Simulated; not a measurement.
# Thickness series of a ZrC/YN/Sc junction, part 3 of 6

How fast does the current through ZrC/YN/Sc fall with each added layer? The lower electrode is ZrC rock salt(111), the upper one Sc hcp(0001); the barrier is YN rock salt(111) (Y and N faces). In the first transport cell, after relaxation, the nearest pair of electrode and barrier is C–Y at 2.50 Å, at a slant, at the lower face and Sc–N at 2.20 Å, at a slant, at the upper one. All share a net of side 3.33 Å, which strains the lower electrode by +0.0 %, the upper one by +0.3 % and the barrier by -4.1 %, against typed lattice constants near PBE's. The first steps treat the bulk electrodes alone.

PBE DFT, plane waves, PAW files (the session's first sound run).

So far. Step 4 (Relaxing the interfaces): The largest force component on a free atom ends at 0.018 eV/Å. At one or more of this run's solves the program warned of density in the dipole ramp over its bound, where dipole, forces and levels can be off.

### 5. Transmission over a wide range of energy

This step: PBE DFT, plane waves, PAW files; ballistic transmission by layer matching between semi-infinite leads.

System of this step: ZrC/YN/Sc. The cell holds 32 atoms: 8 C, 7 Zr, 3 Y, 3 N and 11 Sc. Its edges and angles: a = 3.330 Å, b = 3.330 Å, c = 69.098 Å, α = 90.0°, β = 90.0°, γ = 120.0°. Regions: left electrode, 15 atoms (8 C and 7 Zr); barrier, 6 atoms (3 Y and 3 N); right electrode, 11 atoms (11 Sc). Vacuum lies along c.

The relaxed core is set between ideal electrode layers (this cell holds 6 atomic planes between the electrodes; where that differs from the relaxed slab, whole periods were copied in or cut out without a new relaxation), which the solver continues as semi-infinite leads. A wide energy window on a coarse mesh (12×12) shows where the Fermi level lies against the barrier's bands; the projected density of states shows how far the metals' states reach in.

Input file input.yaml:

```yaml
crystal:
  lattice:
    - [3.33, 0.0, 0.0]
    - [-1.665, 2.8838645946, 0.0]
    - [0.0, 0.0, 69.0978396183]
  atoms:
    - { symbol: C, position: [0.66666667, 0.33333333, 0.1013056275] }
    - { symbol: Zr, position: [0.0, 0.0, 0.1209779898] }
    - { symbol: C, position: [0.33333333, 0.66666667, 0.1406503521] }
    - { symbol: Zr, position: [0.66666667, 0.33333333, 0.1603227144] }
    - { symbol: C, position: [0.0, 0.0, 0.1799950767] }
    - { symbol: Zr, position: [0.33333333, 0.66666667, 0.199667439] }
    - { symbol: C, position: [0.66666667, 0.33333333, 0.2193398013] }
    - { symbol: Zr, position: [0.0, 0.0, 0.2390121635] }
    - { symbol: C, position: [0.33333333, 0.66666667, 0.2586845258] }
    - { symbol: Zr, position: [0.66666667, 0.33333333, 0.2783568881] }
    - { symbol: C, position: [0.0, 0.0, 0.2980292504] }
    - { symbol: Zr, position: [0.33333333, 0.66666667, 0.3177016127] }
    - { symbol: C, position: [0.66666667, 0.33333333, 0.337373975] }
    - { symbol: Zr, position: [0.0, 0.0, 0.3570463373] }
    - { symbol: C, position: [0.33333333, 0.66666667, 0.3744536451] }
    - { symbol: "Y", position: [0.66666667, 0.33333333, 0.3975818104] }
    - { symbol: "N", position: [0.0, 0.0, 0.4187985366] }
    - { symbol: "Y", position: [0.33333333, 0.66666667, 0.4388152034] }
    - { symbol: "N", position: [0.66666667, 0.33333333, 0.4609573015] }
    - { symbol: "Y", position: [0.0, 0.0, 0.4801446065] }
    - { symbol: "N", position: [0.33333333, 0.66666667, 0.5038100205] }
    - { symbol: Sc, position: [0.66666667, 0.33333333, 0.5192425491] }
    - { symbol: Sc, position: [0.0, 0.0, 0.561735064] }
    - { symbol: Sc, position: [0.66666667, 0.33333333, 0.5991749872] }
    - { symbol: Sc, position: [0.0, 0.0, 0.6366149103] }
    - { symbol: Sc, position: [0.66666667, 0.33333333, 0.6740548335] }
    - { symbol: Sc, position: [0.0, 0.0, 0.7114947567] }
    - { symbol: Sc, position: [0.66666667, 0.33333333, 0.7489346798] }
    - { symbol: Sc, position: [0.0, 0.0, 0.786374603] }
    - { symbol: Sc, position: [0.66666667, 0.33333333, 0.8238145262] }
    - { symbol: Sc, position: [0.0, 0.0, 0.8612544494] }
    - { symbol: Sc, position: [0.66666667, 0.33333333, 0.8986943725] }
kpoints:
  mp_grid: { grid: [12, 12, 1] }
scf:
  occupations: { method: fermi_dirac, width: 0.1 }
  max_iter: 150
hamiltonian:
  xc: pbe
output:
  transmission:
    kmesh: [12, 12]
    e_range: [-3, 3]
    de: 0.1
    leads: [[6, 8], [26, 28]]
  dos: { projected: true, e_range: [-6, 5], de: 0.05 }
  write_potential: true
  write_density: true
  volumetric_format: npy
  elf: true
```

Run with:

```sh
> dft run input.yaml --threads 4 --pin off --max-ram 10240MiB --backend cpu --events-out ev --progress --plain --runs-dir out
```

Numbers of over 12 decimals in the logs are rounded to 6 here.

The program printed:

```text
[...]
Crystal: 32 atoms, lattice volume = 663.565 Å³
Basis set: ecut = 420 eV, 13155 PW (Γ)
Bands: 175, of which v1, the nominal top of the filled ones, is band 143 counted from 1 (142 counted from 0)
Symmetry: 6 space group operations
[...]
k-points: 19 of 144 (time reversal used)
[...]
SCF iter   1: F=—  HF=-67512.465141 eV  |F-HF|=—  |Δ(HF+E_count)|=         —  Δρ=4.29e-2  dr2=4.51e3  ethr=1.77e-3  ⟨swp⟩=8.3  Hψ=15036  notcnv=0
[...]
SCF iter  17: F=-67503.720871 eV  HF=-67503.720871 eV  |F-HF|=1.12e-8  |Δ(HF+E_count)|=   4.66e-9  Δρ=7.92e-7  dr2=1.72e-8  ethr=3.51e-11  ⟨swp⟩=2.0  Hψ=6114  notcnv=0
SCF 1 converged in 17 iterations: F = -67503.720871 eV  dr2 = 1.72e-8
[...]
transmission: 128 of 1273 steps passed
transmission: 255 of 1273 steps passed
[...]
transmission: 1273 of 1273 steps passed
WARN: The output density's exchange-correlation potential varies sharply where the density is thin. Do not read a vacuum level from v_tot or v_xc, or from such a field of the output density. On a cell that repeats whose density bears no net charge and no dipole along the vacuum's axis use v_es (v_loc + v_h of the components); under efield.dipole_correction with no amplitude use v_es + v_field, which holds any externa [...]
SCF converged after 17 iterations
Free energy (F): -67503.720871 eV
[...]
Internal energy: -67502.828191 eV  (E = F + TS)
E sigma→0 (E₀):  -67503.274531 eV
Entropy (-TS):   -0.892680 eV (-27.896 meV/atom)
Fermi energy:    8.751754 eV
[...]
--- Band table (eV; the first three rows and the last of 19) ---
  k-point 0: bands = [... 139 lower, 9.3999, 9.5101, 9.5581, 9.7781, 9.7827, 9.7827, 10.0240, 10.0934, ... 28 higher]
  k-point 1: bands = [... 139 lower, 9.2073, 9.2676, 9.2949, 9.4630, 9.4717, 9.7071, 9.9089, 9.9441, ... 28 higher]
  k-point 2: bands = [... 139 lower, 8.9439, 8.9616, 8.9717, 9.0809, 9.2861, 9.4221, 9.5259, 9.6239, ... 28 higher]
  k-point 18: bands = [... 139 lower, 8.3516, 8.3547, 8.3600, 8.3962, 8.4752, 8.4909, 8.5445, 8.7426, ... 28 higher]
--- Transmission ---
  basis      : 85 plane waves across, 67 finite elements along
  points     : 19, standing for a mesh of 12 x 12
  energies   : 61 from -3.000000 to 3.000000 eV about the Fermi level, 0.100000 eV apart; the leads are filled to 0.000000 eV, and channels, transmission and decay are at 0.000000 eV
  crystal 0  : C1Zr1, at the sites [6, 8], period 2.7186 Å, over 19.03 Å; its Hamiltonian steps by up to 51.0 meV: too much for a lead, lay more layers or, if its atoms are ordered, name the step of that order
    offset         : up to 0.0000 Å between an atom of the period and one for which it stands
    channels       : 2.500000e-1 a spin
    conductance    : none, the energies end too early or step too widely for 300 K: set another output.transmission.e_range or a lower de, or, where they end at an eighth of basis.ecutwfc, a higher one
    slowest decay  : 0.0461 /Å at (0.1667, 0.0000)
  crystal 1  : Sc2, at the sites [26, 28], period 5.1740 Å, over 25.87 Å; its Hamiltonian steps by up to 41.2 meV: too much for a lead, lay more layers or, if its atoms are ordered, name the step of that order
[...]
channels       : 1.416667e0 a spin
[...]
slowest decay  : 0.0864 /Å at (0.3333, 0.3333)
  junction   : crystal 0 to crystal 1, 16.66 to 45.98 Å
    transmission   : 1.101566e-2 a spin
[...]
```

The job ended after 4.6 min (4 threads of Arm Neoverse V2, shared host; peak memory 4.1 GiB; 16 min of CPU time).

The column dr2 measures how far the density is from self-consistency, as an energy; F and HF (Harris–Foulkes) agree once it is small.

This run has no spin polarisation although its electron count is odd.

This step gave:

| Property | Result |
| --- | --- |
| free energy | -67503.7209 eV |
| Fermi energy | 8.752 eV |
| level to which the leads are filled | 0 eV from the Fermi level |
| transmission at the Fermi level (a spin, zone mean) | 0.01102 |
| channels of the lower lead | 0.25 |
| channels of the upper lead | 1.417 |
| potential step in the lower lead | 51 meV |
| potential step in the upper lead | 41.2 meV |

One spin. Transmission, zone mean against energy, zero at the Fermi level:

energy (eV), transmission, zone mean and a bar:
```
    -3.00      0.031 ##
    -2.80      0.073 #####
    -2.70      0.187 #############
    -2.60      0.146 ##########
    -2.40      0.037 ###
    -2.20      0.045 ###
    -2.00      0.104 #######
    -1.80      0.109 #######
    -1.60      0.016 #
    -1.30      0.002 
    -1.10      0.001 
    -0.90      0.000 
    -0.70      0.002 
    -0.50      0.018 #
    -0.30      0.004 
    -0.10      0.002 
     0.00      0.011 #
     0.10      0.063 ####
     0.30      0.067 #####
     0.50      0.020 #
     0.70      0.012 #
     0.90      0.053 ####
     1.10      0.091 ######
     1.30      0.269 ##################
     1.60      0.172 ############
     1.80      0.247 #################
     2.00      0.270 ##################
     2.20      0.366 #########################
     2.40      0.374 #########################
     2.60      0.445 ##############################
     2.80      0.320 ######################
     3.00      0.373 #########################
```

One spin. Open channels, zone mean against energy, zero at the Fermi level:

| energy (eV) | lower lead | upper lead |
| --- | --- | --- |
| -3.00 | 0.903 | 0.424 |
| -2.80 | 0.917 | 0.424 |
| -2.60 | 1.46 | 0.507 |
| -2.40 | 2.25 | 0.590 |
| -2.20 | 2.04 | 0.590 |
| -2.00 | 1.94 | 0.632 |
| -1.80 | 1.69 | 0.757 |
| -1.60 | 1.38 | 0.854 |
| -1.30 | 1.21 | 0.854 |
| -1.10 | 1.08 | 0.854 |
| -0.90 | 0.833 | 0.833 |
| -0.70 | 0.833 | 0.569 |
| -0.50 | 0.583 | 0.688 |
| -0.30 | 0.458 | 1.07 |
| -0.10 | 0.292 | 1.33 |
| 0.00 | 0.25 | 1.42 |
| 0.10 | 0.333 | 1.42 |
| 0.30 | 0.458 | 0.653 |
| 0.50 | 0.542 | 0.486 |
| 0.70 | 0.667 | 0.660 |
| 0.90 | 0.792 | 0.868 |
| 1.10 | 0.958 | 1.17 |
| 1.30 | 1 | 1.32 |
| 1.60 | 1.21 | 0.812 |
| 1.80 | 1.29 | 1.23 |
| 2.00 | 1.29 | 0.951 |
| 2.20 | 1.42 | 0.993 |
| 2.40 | 1.46 | 1.09 |
| 2.60 | 1.62 | 1.09 |
| 2.80 | 1.68 | 1.17 |
| 3.00 | 1.97 | 1.17 |

Transmission over k1 and k2. At 0.0000 eV from the Fermi level; zeros and values more than six decades under the largest are shown at that floor.

log10 of the mean of each cell; the least values stand at a floor. Values, 12 rows by 12 columns:
```
-6.8 -0.8 -6.8 -6.8 -6.8 -6.8 -0.8 -6.8 -6.8 -6.8 -6.8 -6.8
-6.8 -6.8 -1.0 -6.8 -6.8 -6.8 -1.0 -6.8 -6.8 -6.8 -6.8 -6.8
-6.8 -6.8 -6.8 -1.9 -6.8 -6.8 -1.9 -6.8 -6.8 -6.8 -6.8 -6.8
-6.8 -6.8 -6.8 -6.8 -6.8 -6.8 -6.8 -6.8 -6.8 -6.8 -6.8 -6.8
-6.8 -6.8 -6.8 -6.8 -6.8 -6.8 -6.8 -6.8 -6.8 -6.8 -6.8 -6.8
-6.8 -0.8 -1.0 -1.9 -6.8 -6.8 -6.8 -6.8 -6.8 -1.9 -1.0 -0.8
-6.8 -6.8 -6.8 -6.8 -6.8 -6.8 -6.8 -6.8 -6.8 -6.8 -6.8 -6.8
-6.8 -6.8 -6.8 -6.8 -6.8 -6.8 -6.8 -6.8 -6.8 -6.8 -6.8 -6.8
-6.8 -6.8 -6.8 -6.8 -6.8 -6.8 -1.9 -6.8 -6.8 -1.9 -6.8 -6.8
-6.8 -6.8 -6.8 -6.8 -6.8 -6.8 -1.0 -6.8 -6.8 -6.8 -1.0 -6.8
-6.8 -6.8 -6.8 -6.8 -6.8 -6.8 -0.8 -6.8 -6.8 -6.8 -6.8 -0.8
-6.8 -6.8 -6.8 -6.8 -6.8 -6.8 -6.8 -6.8 -6.8 -6.8 -6.8 -6.8
```
Columns: k1 (b1) from -0.5 to 0.417; rows upwards: k2 (b2) from -0.5 to 0.417.

Open channels of the lower lead over k1 and k2. At 0.0000 eV from the Fermi level.

Values, 12 rows by 12 columns:
```
0.00 1.00 0.00 0.00 0.00 0.00 1.00 0.00 0.00 0.00 0.00 0.00
0.00 0.00 1.00 0.00 0.00 0.00 1.00 0.00 0.00 0.00 0.00 0.00
0.00 0.00 0.00 1.00 0.00 0.00 1.00 0.00 0.00 0.00 0.00 0.00
0.00 0.00 0.00 0.00 0.00 0.00 0.00 0.00 0.00 0.00 0.00 0.00
0.00 0.00 0.00 0.00 0.00 2.00 2.00 0.00 0.00 0.00 0.00 0.00
1.00 1.00 1.00 1.00 0.00 2.00 3.00 2.00 0.00 1.00 1.00 1.00
0.00 0.00 0.00 0.00 0.00 0.00 2.00 2.00 0.00 0.00 0.00 0.00
0.00 0.00 0.00 0.00 0.00 0.00 0.00 0.00 0.00 0.00 0.00 0.00
0.00 0.00 0.00 0.00 0.00 0.00 1.00 0.00 0.00 1.00 0.00 0.00
0.00 0.00 0.00 0.00 0.00 0.00 1.00 0.00 0.00 0.00 1.00 0.00
0.00 0.00 0.00 0.00 0.00 0.00 1.00 0.00 0.00 0.00 0.00 1.00
1.00 0.00 0.00 0.00 0.00 0.00 1.00 0.00 0.00 0.00 0.00 0.00
```
Columns: k1 (b1) from -0.5 to 0.417; rows upwards: k2 (b2) from -0.5 to 0.417.

Open channels of the upper lead over k1 and k2. At 0.0000 eV from the Fermi level.

Values, 12 rows by 12 columns:
```
2.00 2.00 2.00 2.00 2.00 2.00 2.00 2.00 2.00 2.00 2.00 2.00
2.00 2.00 1.00 1.00 1.00 1.00 1.00 2.00 2.00 2.00 0.00 2.00
2.00 2.00 1.00 1.00 1.00 1.00 1.00 1.00 2.00 2.00 2.00 2.00
2.00 2.00 1.00 1.00 0.00 0.00 0.00 1.00 1.00 2.00 2.00 2.00
2.00 2.00 1.00 1.00 0.00 0.00 0.00 0.00 1.00 1.00 2.00 2.00
2.00 2.00 1.00 1.00 0.00 0.00 0.00 0.00 0.00 1.00 1.00 2.00
2.00 2.00 2.00 1.00 1.00 0.00 0.00 0.00 0.00 1.00 1.00 2.00
2.00 2.00 2.00 2.00 1.00 1.00 0.00 0.00 0.00 1.00 1.00 2.00
2.00 2.00 2.00 2.00 2.00 1.00 1.00 1.00 1.00 1.00 1.00 2.00
2.00 2.00 0.00 2.00 2.00 2.00 1.00 1.00 1.00 1.00 1.00 2.00
2.00 2.00 2.00 2.00 2.00 2.00 2.00 2.00 2.00 2.00 2.00 2.00
2.00 2.00 2.00 2.00 2.00 2.00 2.00 2.00 2.00 2.00 2.00 2.00
```
Columns: k1 (b1) from -0.5 to 0.417; rows upwards: k2 (b2) from -0.5 to 0.417.

Projected DOS an atom over height of the atomic layer and energy from the Fermi level. Layers: C Zr C Zr C Zr C Zr C Zr C Zr C Zr C Y N Y N Y N Sc Sc Sc Sc Sc Sc Sc Sc Sc Sc Sc; projections on atoms miss part of the total, and the computed bands can run out at the top of the range; a column is the mean of 2 neighbouring layers, the last of those left over.

Values in states/eV, 22 rows by 16 columns, each cell a mean:
```
0.20 0.25 0.23 0.25 0.23 0.21 0.17 0.22 0.20 0.22 0.49 2.15 2.32 2.33 2.21 2.25
0.24 0.25 0.26 0.29 0.29 0.23 0.20 0.19 0.13 0.22 0.53 1.58 1.70 1.68 1.81 1.96
0.37 0.20 0.18 0.17 0.17 0.16 0.13 0.14 0.11 0.19 0.68 1.15 0.87 0.86 0.88 1.17
1.63 0.44 0.22 0.16 0.13 0.14 0.16 0.18 0.12 0.29 0.73 1.26 1.26 1.24 1.21 2.20
0.78 0.16 0.10 0.11 0.14 0.19 0.27 0.30 0.09 0.17 0.56 1.89 1.71 1.86 1.93 2.22
1.26 0.17 0.16 0.21 0.22 0.22 0.31 0.46 0.08 0.07 0.45 1.88 1.77 1.58 1.54 1.48
0.67 0.16 0.23 0.31 0.33 0.35 0.50 0.96 0.16 0.09 0.22 0.94 1.07 1.17 1.17 0.98
0.73 0.30 0.39 0.37 0.34 0.42 0.39 0.66 0.07 0.02 0.15 0.90 0.92 0.89 0.91 1.00
0.58 0.34 0.50 0.47 0.46 0.54 0.74 1.06 0.25 0.09 0.12 0.77 0.76 0.77 0.76 0.79
1.05 0.60 0.75 0.75 0.88 0.85 1.15 1.11 1.03 0.48 0.13 0.55 0.74 0.72 0.74 0.58
0.99 1.26 1.35 1.56 1.52 1.72 1.98 0.80 1.15 0.51 0.14 0.42 0.36 0.39 0.35 0.43
0.66 1.93 2.03 1.88 1.95 1.69 0.97 0.64 2.22 1.70 0.48 0.41 0.44 0.41 0.44 0.42
0.39 1.12 0.94 0.91 0.73 0.64 0.58 0.36 0.98 1.48 0.48 0.30 0.28 0.30 0.28 0.30
0.32 0.77 0.40 0.35 0.40 0.50 0.51 0.48 1.01 1.41 1.92 0.23 0.25 0.20 0.25 0.24
0.21 0.52 0.48 0.51 0.55 0.51 0.54 0.34 0.52 0.79 1.84 0.21 0.22 0.26 0.22 0.21
0.18 0.53 0.45 0.47 0.43 0.46 0.39 0.24 0.55 0.64 0.60 0.16 0.19 0.17 0.19 0.18
0.15 0.50 0.52 0.49 0.47 0.41 0.28 0.20 0.43 0.46 0.77 0.16 0.15 0.16 0.14 0.14
0.06 0.23 0.28 0.22 0.22 0.21 0.12 0.05 0.13 0.56 1.05 0.12 0.11 0.11 0.10 0.09
0.02 0.10 0.16 0.15 0.13 0.09 0.04 0.02 0.09 0.36 0.49 0.05 0.07 0.06 0.07 0.03
0.00 0.01 0.02 0.03 0.02 0.01 0.00 0.00 0.02 0.06 0.06 0.01 0.00 0.00 0.00 0.00
0.00 0.00 0.00 0.00 0.00 0.00 0.00 0.00 0.00 0.00 0.00 0.00 0.00 0.00 0.00 0.00
0.00 0.00 0.00 0.00 0.00 0.00 0.00 0.00 0.00 0.00 0.00 0.00 0.00 0.00 0.00 0.00
```
Columns: height of the atomic layer (Å) from 7.68 to 60.8 (not evenly spaced); rows upwards: energy from the Fermi level (eV) from -6 to 1.45.

Electrostatic potential energy in the ca plane at fractional y = 0.333, with atoms of C and Zr and Y and N and Sc within 0.2 Å of it. With pseudopotentials it is smooth inside the atoms' cores, unlike the true potential.

Ten even steps from '0' (-52 eV) to '9' (15 eV), each cell a mean:
```
99999999999999999988888889988645789988888888
99999999999999999852489999986200378999987337
99999999999999999720179999984000168999984004
99999999999999999830279999985100278999986115
99999999999999999976788899987423589998888668
99999999999999999999888888998777889988888888
99999999999999999999987778899888999887778998
99999999999999999999887678899999998887678998
99999999999999999999987788998888899887788998
```
Columns run along c (16.0 Å, from fractional 0.00 to 0.23 of the cell; values clipped at the 3rd and 97th percentile), rows up along a (3.3 Å). Atoms in or near the plane, at fractional coordinates: C at (0.10, 0.67), Zr at (0.16, 0.67), C at (0.22, 0.67).

Valence density in the ca plane at fractional y = 0.333, with atoms of C and Zr and Y and N and Sc within 0.2 Å of it. It is the smooth field of the valence electrons, not physical close to the nuclei.

Values in e/Å³, 5 rows by 16 columns, each cell a mean:
```
0.0 0.0 0.0 0.0 0.0 0.0 0.4 0.7 0.2 0.2 1.0 1.8 0.3 0.2 0.5 0.8
0.0 0.0 0.0 0.0 0.0 0.0 0.9 1.2 0.2 0.1 2.1 3.3 0.3 0.1 0.8 1.5
0.0 0.0 0.0 0.0 0.0 0.0 0.4 0.7 0.2 0.2 1.0 1.9 0.3 0.2 0.5 0.9
0.0 0.0 0.0 0.0 0.0 0.0 0.1 0.2 0.5 0.4 0.3 0.3 0.4 0.4 0.3 0.2
0.0 0.0 0.0 0.0 0.0 0.0 0.1 0.2 0.5 0.4 0.3 0.2 0.4 0.4 0.3 0.2
```
Columns run along c (16.0 Å, from fractional 0.00 to 0.23 of the cell), rows up along a (3.3 Å). Atoms in or near the plane, at fractional coordinates: C at (0.10, 0.67), Zr at (0.16, 0.67), C at (0.22, 0.67).

ELF in the ca plane at fractional y = 0.333, with atoms of C and Zr and Y and N and Sc within 0.2 Å of it. It is the smooth field of the valence electrons, not physical close to the nuclei.

Values, 5 rows by 16 columns, each cell a mean:
```
0.72 0.26 0.16 0.21 0.73 0.49 0.12 0.19 0.48 0.29 0.41 0.27 0.39 0.31 0.47 0.26
0.69 0.35 0.11 0.43 0.53 0.69 0.20 0.17 0.48 0.43 0.47 0.62 0.55 0.48 0.49 0.32
0.73 0.25 0.15 0.23 0.73 0.50 0.11 0.20 0.50 0.30 0.42 0.28 0.40 0.33 0.49 0.27
0.15 0.49 0.29 0.28 0.24 0.22 0.25 0.52 0.27 0.25 0.32 0.14 0.23 0.28 0.21 0.32
0.13 0.51 0.29 0.28 0.22 0.24 0.27 0.53 0.27 0.26 0.32 0.16 0.23 0.30 0.22 0.33
```
Columns run along c (16.0 Å, from fractional 0.40 to 0.63 of the cell), rows up along a (3.3 Å). Atoms in or near the plane, at fractional coordinates: Y at (0.40, 0.67), N at (0.46, 0.67), Sc at (0.52, 0.67), Sc at (0.60, 0.67).

At the Fermi level the transmission is 0.011, as a zone mean for one spin on this coarse mesh. At the Fermi level the layers of this cell's barrier hold from 0.056 to 0.32 states an eV and atom: none is empty there, through tails of the electrodes' states or through bands of its own. In the worse lead the potential repeats within 51 meV, which the program flags as too much for a lead, so G carries that doubt.

(Part 3 of 6 ends here.)

[Logs are printed without paths, hosts, clocks, repeated set-up lines and the standing remarks that a program may print on its own settings, such as how far it seeks lower states.]

[Hosts, paths, dates, database ids (printed as entryN), source tags and the programs' standing remarks are cut or masked in the printed files.]
